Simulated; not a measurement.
# CsNa (built on the sites of a database entry of LiAg): phonons up a ladder of methods, part 2 of 2

Wanted: the same phonon run on CsNa (built on the sites of a database entry of LiAg) at several levels of theory.

DFT PBEsol, scalar-relativistic, plane waves, PAW (the session's first sound run).

So far, highest frequency on the path or at a solved wavevector (cm⁻¹): step 5 (phonons at this level, spin none, level PBEsol, PAW) 79.9; step 7 (phonons at this level, spin none, level LDA, PAW) 85.6.

The structure was built from a prototype and need not be the compound's stable phase.

**11. Phonons at this level, spin none, level PBE+D4, PAW**

File input.yaml:

```yaml
crystal:
  lattice:
    - [5.1667011918, 0.0, 0.0]
    - [0.0, 5.1667011918, 0.0]
    - [0.0, 0.0, 5.1667011918]
  atoms:
    - { symbol: Cs, position: [0.0, 0.0, 0.0] }
    - { symbol: Na, position: [0.5, 0.5, 0.5] }
kpoints:
  mp_grid: { grid: [8, 8, 8] }
hamiltonian:
  xc: pbe
  dispersion: d4
scf:
  occupations: { method: methfessel_paxton, width: 0.2 }
output:
  eigenvalues: true
phonons:
  method: dfpt
  qmesh: [2, 2, 2]
  temperatures: { t_max: 1000, t_step: 50 }
  qpath:
    path:
      - [[0.0, 0.0, 0.0], [0.0, 0.5, 0.0], [0.5, 0.5, 0.0], [0.0, 0.0, 0.0], [0.5, 0.5, 0.5], [0.0, 0.5, 0.0]]
      - [[0.5, 0.5, 0.5], [0.5, 0.5, 0.0]]
    npoints: 10
```

On the command line:

```
$ dft run input.yaml --threads 8 --pin off --max-ram 14336MiB --backend cpu --events-out ev --progress --plain --runs-dir out
```

It took 22 s on 8 threads of Arm Neoverse V2, shared host; peak memory 0.99 GiB; 2.6 min of CPU time.

Patterns of degenerate modes are one choice out of their space. Modes at Γ, with each element's share of the kinetic energy:

| mode | frequency (cm⁻¹) | symmetry | Cs % | Na % |
| --- | --- | --- | --- | --- |
| 1 | 0.0 | acoustic | 85 | 15 |
| 2 | 0.0 | acoustic | 85 | 15 |
| 3 | 0.0 | acoustic | 85 | 15 |
| 4 | 77.6 | T1u | 15 | 85 |
| 5 | 77.6 | T1u | 15 | 85 |
| 6 | 77.6 | T1u | 15 | 85 |

The highest optical mode at the zone centre (no LO-TO term) is 77.6 cm⁻¹, -2.3 cm⁻¹ against the base run, at a volume +4.3 % from the base. Acoustic zeros apart, the lowest mode solved is real, 8.0 cm⁻¹.

**12. Relaxation at the next level, spin spin-orbit, level PBE+SOC, PAW**

PBE is the common GGA; it tends to give cells a little large. Spin-orbit coupling is switched on, since it can soften modes where heavy elements set the states near the gap or the Fermi level. The cell is relaxed at this level first, starting from the base cell; the level goes from PBEsol, PAW to PBE+SOC, PAW. More than one thing changes, so a shift can't be laid on one alone.

This step: DFT PBE, spin-orbit coupling, plane waves, PAW.

File input.yaml:

```yaml
crystal:
  lattice:
    - [5.0949359992, 0.0, 0.0]
    - [0.0, 5.0949359992, 0.0]
    - [0.0, 0.0, 5.0949359992]
  atoms:
    - { symbol: Cs, position: [0.0, 0.0, 0.0] }
    - { symbol: Na, position: [0.5, 0.5, 0.5] }
kpoints:
  mp_grid: { grid: [8, 8, 8] }
hamiltonian:
  xc: pbe
  pseudopotentials: { kind: paw_fr }
scf:
  occupations: { method: methfessel_paxton, width: 0.2 }
output:
  forces: true
  stress: true
  eigenvalues: true
magnetization:
  noncollinear: true
  spin_orbit: true
relax:
  adjacent_minimum: "off"
  f_tol: 0.001
  max_steps: 60
  cell: { stress_tol: 0.01 }
```

The job ended after 12 s (8 threads; peak memory 1 GiB).

The steps of the relaxation:

```csv
step,energy less that of the first step (eV),largest force component (eV/Å),pressure (GPa),volume (Å³)
1,0.0000,0.0000,0.23,132.26
2,-0.0013,0.0000,0.20,133.21
3,-0.0056,0.0000,0.01,140.01
4,-0.0056,0.0000,0.00,140.48
5*,-0.0056,0.0000,0.00,140.48
```

Relaxation steps marked * repeat the geometry before them on a plane-wave basis chosen anew for their cell, so energy and pressure can jump there.

The run keeps the 48 symmetry operations that it works with, so distortions that break them were not tested.

```
conventional cell, symmetrised  before  after  change
                         a (Å)   5.095  5.198  +2.0 %
                         b (Å)   5.095  5.198  +2.0 %
                         c (Å)   5.095  5.198  +2.0 %
              volume (Å³/atom)   66.13  70.24  +6.2 %
```

Final coordinates:

```xyz
2
Lattice="5.1985 0.0000 0.0000 0.0000 5.1985 0.0000 0.0000 0.0000 5.1985" Properties=species:S:1:pos:R:3 pbc="T T T"
Cs    0.0000    0.0000    0.0000
Na    2.5992    2.5992    2.5992
```

The volume is 70.24 Å³/atom, +6.2 % against the base level.

The cell grew by 6.2 % in volume.

**13. Phonons at this level, spin spin-orbit, level PBE+SOC, PAW**

input.yaml, the sections that differ from step 12:

```yaml
crystal:
  lattice:
    - [5.1984807985, 0.0, 0.0]
    - [0.0, 5.1984807985, 0.0]
    - [0.0, 0.0, 5.1984807985]
  atoms:
    - { symbol: Cs, position: [0.0, 0.0, 0.0] }
    - { symbol: Na, position: [0.5, 0.5, 0.5] }
output:
  eigenvalues: true
phonons:
  method: dfpt
  qmesh: [2, 2, 2]
  temperatures: { t_max: 1000, t_step: 50 }
  qpath:
    path:
      - [[0.0, 0.0, 0.0], [0.0, 0.5, 0.0], [0.5, 0.5, 0.0], [0.0, 0.0, 0.0], [0.5, 0.5, 0.5], [0.0, 0.5, 0.0]]
      - [[0.5, 0.5, 0.5], [0.5, 0.5, 0.0]]
    npoints: 10
# kpoints, hamiltonian, scf, magnetization: as in step 12
# relax: removed
```

It took 1.7 min on 8 threads; peak memory 2.5 GiB; 13 min of CPU time.

The highest optical mode at the zone centre (no LO-TO term) is 75.6 cm⁻¹, -4.2 cm⁻¹ against the base run, at a volume +6.2 % from the base. Acoustic zeros apart, the lowest mode solved is real, 8.6 cm⁻¹.

**14. Relaxation at the next level, spin none, level PBE+D3(BJ), PAW**

PBE is the common GGA; it tends to give cells a little large. A dispersion correction is added, which pulls weakly bound parts together and so changes the cell and the soft modes. The cell is relaxed at this level first, starting from the base cell; the level goes from PBEsol, PAW to PBE+D3(BJ), PAW. More than one thing changes, so a shift can't be laid on one alone.

This step: DFT PBE+D3(BJ), scalar-relativistic, plane waves, PAW.

File input.yaml:

```yaml
crystal:
  lattice:
    - [5.0949359992, 0.0, 0.0]
    - [0.0, 5.0949359992, 0.0]
    - [0.0, 0.0, 5.0949359992]
  atoms:
    - { symbol: Cs, position: [0.0, 0.0, 0.0] }
    - { symbol: Na, position: [0.5, 0.5, 0.5] }
kpoints:
  mp_grid: { grid: [8, 8, 8] }
hamiltonian:
  xc: pbe
  dispersion: d3bj
scf:
  occupations: { method: methfessel_paxton, width: 0.2 }
output:
  forces: true
  stress: true
  eigenvalues: true
relax:
  adjacent_minimum: "off"
  f_tol: 0.001
  max_steps: 60
  cell: { stress_tol: 0.01 }
```

The job ended after 2.1 s (8 threads; peak memory 0.49 GiB).

The volume is 65.36 Å³/atom, -1.2 % against the base level.

**15. Phonons at this level, spin none, level PBE+D3(BJ), PAW**

input.yaml, the sections that differ from step 14:

```yaml
crystal:
  lattice:
    - [5.0750549268, 0.0, 0.0]
    - [0.0, 5.0750549268, 0.0]
    - [0.0, 0.0, 5.0750549268]
  atoms:
    - { symbol: Cs, position: [0.0, 0.0, 0.0] }
    - { symbol: Na, position: [0.5, 0.5, 0.5] }
output:
  eigenvalues: true
phonons:
  method: dfpt
  qmesh: [2, 2, 2]
  temperatures: { t_max: 1000, t_step: 50 }
  qpath:
    path:
      - [[0.0, 0.0, 0.0], [0.0, 0.5, 0.0], [0.5, 0.5, 0.0], [0.0, 0.0, 0.0], [0.5, 0.5, 0.5], [0.0, 0.5, 0.0]]
      - [[0.5, 0.5, 0.5], [0.5, 0.5, 0.0]]
    npoints: 10
# kpoints, hamiltonian, scf: as in step 14
# relax: removed
```

Run time: 20 s. Hardware: 8 threads; peak memory 0.96 GiB.

The highest optical mode at the zone centre (no LO-TO term) is 83.0 cm⁻¹, +3.2 cm⁻¹ against the base run, at a volume -1.2 % from the base. Acoustic zeros apart, the lowest mode solved is real, 2.6 cm⁻¹.

**16. The series together**

Times are for 8 threads of Arm Neoverse V2, shared host. The series side by side:

```csv
no.,level,highest optical mode at the zone centre (no LO-TO term) (cm⁻¹),volume per atom (Å³),time,memory (GiB)
1,"PBEsol, PAW",79.88,66.13,21 s,0.96
2,"LDA, PAW",85.63,59.53,19 s,0.86
3,"PBE, PAW",75.55,70.33,22 s,1
4,"PBE+D4, PAW",77.6,68.96,22 s,0.99
5,"PBE+SOC, PAW",75.64,70.24,1.7 min,2.5
6,"PBE+D3(BJ), PAW",83.05,65.36,20 s,0.96
```

The runs together. Phonon density of states against wavenumber; read off at these points; values in 1/cm⁻¹/cell:

```
wavenumber (cm⁻¹)  PBEsol, PAW  LDA, PAW  PBE, PAW  PBE+D4, PAW  PBE+SOC, PAW  PBE+D3(BJ), PAW
             -5.0       8.5e-5   0.00553         -            -             -           4.5e-5
              0.0      0.00526    0.0135         -            -             -          0.00492
              5.0       0.0211    0.0242   0.00722      0.00864       0.00713           0.0189
             10.0       0.0494    0.0383    0.0531       0.0518        0.0526           0.0460
             15.0       0.0873    0.0747     0.102       0.0962         0.102           0.0840
             20.0       0.0632    0.0579    0.0739       0.0700        0.0739           0.0602
             25.0        0.110    0.0755     0.157        0.137         0.156           0.0849
             28.5        0.168     0.164     0.128        0.139         0.129            0.150
             30.0        0.128     0.156     0.119        0.117         0.118            0.148
             33.5        0.193     0.122     0.139        0.177         0.142            0.132
             35.0        0.111     0.162    0.0603       0.0940        0.0615            0.167
             40.0       0.0116    0.0261   0.00320      0.00818       0.00336           0.0267
             45.0            0    4.5e-5         0            0             0                0
             50.0       1.6e-4         0   0.00306       3.6e-4       0.00283                0
             55.0      0.00903    8.0e-5    0.0206       0.0121        0.0201          0.00154
             60.0       0.0293   0.00753     0.133       0.0533         0.128           0.0128
             61.5       0.0445    0.0112     0.227        0.104         0.221           0.0181
             63.5        0.111    0.0175     0.133        0.216         0.136           0.0292
             65.0        0.184    0.0244     0.137        0.164         0.134           0.0468
             70.0        0.170     0.138     0.262        0.198         0.257            0.179
             71.5        0.200     0.210     0.298        0.213         0.303            0.120
             72.5        0.193     0.158     0.182        0.331         0.196            0.127
             75.0        0.306     0.138    0.0199        0.118        0.0222            0.228
             80.0      0.00557     0.331         -            -             -            0.121
```

The runs together, line Cs. Partial phonon density of states, Cs against wavenumber; read off at these points; values in 1/cm⁻¹/cell:

| wavenumber (cm⁻¹) | PBEsol, PAW | LDA, PAW | PBE, PAW | PBE+D4, PAW | PBE+SOC, PAW | PBE+D3(BJ), PAW |
| --- | --- | --- | --- | --- | --- | --- |
| -15.0 | 0 | 1.4e-5 | - | - | - | - |
| -10.0 | 1.7e-4 | 0.00245 | 0 | 0 | 0 | 1.3e-4 |
| -5.0 | 0.00461 | 0.00581 | 2.5e-5 | 4.5e-5 | 2.5e-5 | 0.00449 |
| 0.0 | 0.00198 | 0.00514 | 0.00172 | 0.00250 | 0.00168 | 0.00231 |
| 5.0 | 0.0176 | 0.0180 | 0.00911 | 0.00947 | 0.00903 | 0.0137 |
| 10.0 | 0.0388 | 0.0316 | 0.0386 | 0.0380 | 0.0385 | 0.0386 |
| 15.0 | 0.0553 | 0.0483 | 0.0666 | 0.0636 | 0.0667 | 0.0520 |
| 20.0 | 0.0553 | 0.0497 | 0.0679 | 0.0634 | 0.0676 | 0.0530 |
| 25.0 | 0.0995 | 0.0719 | 0.121 | 0.111 | 0.121 | 0.0799 |
| 27.3 | 0.131 | 0.106 | 0.133 | 0.131 | 0.133 | 0.114 |
| 28.6 | 0.135 | 0.124 | 0.130 | 0.129 | 0.130 | 0.125 |
| 30.0 | 0.130 | 0.130 | 0.128 | 0.125 | 0.128 | 0.126 |
| 35.0 | 0.102 | 0.118 | 0.0796 | 0.0961 | 0.0814 | 0.115 |
| 40.0 | 0.0167 | 0.0398 | 0.00918 | 0.0148 | 0.00968 | 0.0361 |
| 45.0 | 6.0e-4 | 0.00397 | 1.1e-4 | 3.1e-4 | 1.0e-4 | 0.00300 |
| 50.0 | 1.9e-4 | 1.7e-5 | 7.0e-4 | 2.8e-4 | 6.9e-4 | 1.0e-5 |
| 55.0 | 0.00134 | 1.2e-4 | 0.00423 | 0.00199 | 0.00402 | 4.3e-4 |
| 60.0 | 0.00610 | 0.00103 | 0.0189 | 0.00994 | 0.0183 | 0.00217 |
| 65.0 | 0.0217 | 0.00471 | 0.0282 | 0.0262 | 0.0282 | 0.00817 |
| 65.9 | 0.0238 | 0.00549 | 0.0283 | 0.0271 | 0.0283 | 0.0107 |
| 68.6 | 0.0266 | 0.0117 | 0.0246 | 0.0285 | 0.0249 | 0.0206 |
| 70.0 | 0.0278 | 0.0169 | 0.0211 | 0.0270 | 0.0214 | 0.0234 |
| 75.0 | 0.0184 | 0.0265 | 0.00497 | 0.0112 | 0.00527 | 0.0300 |
| 77.4 | 0.00984 | 0.0302 | 9.8e-4 | 0.00404 | 9.9e-4 | 0.0245 |
| 80.0 | 0.00298 | 0.0231 | 6.0e-5 | 5.9e-4 | 6.8e-5 | 0.0130 |
| 85.0 | 1.7e-5 | 0.00394 | 0 | 0 | 0 | 8.2e-4 |
| 90.0 | 0 | 5.2e-5 | - | - | - | 0 |

**17. The ladder**

All rungs together, with their cost.

Cost is the CPU time of the rung's last relaxation and its phonon run. Ladder, by row:

```
          level  volume (Å³/atom)  gap on mesh (eV)  highest optical mode at Γ (cm⁻¹)  lowest solved mode, acoustic zeros apart (cm⁻¹)  highest frequency (cm⁻¹)  zero-point energy (eV/cell)  mean ε∞  core-minutes
    PBEsol, PAW             66.13                 0                              79.9                                              3.4                      79.9                            –        –           2.6
       LDA, PAW             59.53                 0                              85.6                                             -5.1                      85.6                            –        –           2.6
       PBE, PAW             70.33                 0                              75.5                                              8.5                      75.6                      0.01678        –           2.9
    PBE+D4, PAW             68.96                 0                              77.6                                                8                      77.6                      0.01724        –           2.9
   PBE+SOC, PAW             70.24                 0                              75.6                                              8.6                      75.6                      0.01681        –          14.4
PBE+D3(BJ), PAW             65.36                 0                                83                                              2.6                      83.1                            –        –           2.7
```

**18. Outcome**

```json
{
  "highest optical mode at the zone centre (no LO-TO term), PBEsol, PAW": "79.9 cm⁻¹",
  "highest optical mode at the zone centre (no LO-TO term), LDA, PAW": "85.6 cm⁻¹",
  "highest optical mode at the zone centre (no LO-TO term), PBE, PAW": "75.5 cm⁻¹",
  "highest optical mode at the zone centre (no LO-TO term), PBE+D4, PAW": "77.6 cm⁻¹",
  "highest optical mode at the zone centre (no LO-TO term), PBE+SOC, PAW": "75.6 cm⁻¹",
  "highest optical mode at the zone centre (no LO-TO term), PBE+D3(BJ), PAW": "83.0 cm⁻¹"
}
```

What this shows: By the CPU time of the phonon run, the cheapest rung within 2 % of the dearest one (PBE+SOC, PAW, 76 cm⁻¹) in this frequency is PBE, PAW (76 cm⁻¹). Cost alone does not say which rung is right; that takes a measurement or a higher method. Across the rungs the highest optical mode at the zone centre (no LO-TO term) spans 76 cm⁻¹ (PBE, PAW) to 86 cm⁻¹ (LDA, PAW), a spread of 12.6 % of the base value, while the cell spans 59.53 (LDA, PAW) to 70.33 Å³/atom (PBE, PAW). Rung by rung, a larger cell goes with a softer mode, which suggests that volume drives much of the spread. The phonon runs cost from 2.3 min (LDA, PAW) to 13 min (PBE+SOC, PAW) of CPU time. With no gap, or one that is small against the smearing, the frequencies hang on the k mesh and the smearing, most of all near Kohn anomalies. In the phonons the program treats the change of the C6 weights of the dispersion term with coordination only in part. The starting cell was built on a prototype and not taken from a measurement, so the phase need not exist. These are harmonic frequencies at zero temperature: anharmonic shifts, linewidths and thermal expansion are left out.

[Logs are printed without paths, hosts, clocks, repeated set-up lines and the standing remarks that a program may print on its own settings, such as how far it seeks lower states.]

[Hosts, paths, dates, database ids (printed as entryN), source tags and the programs' standing remarks are cut or masked in the printed files.]
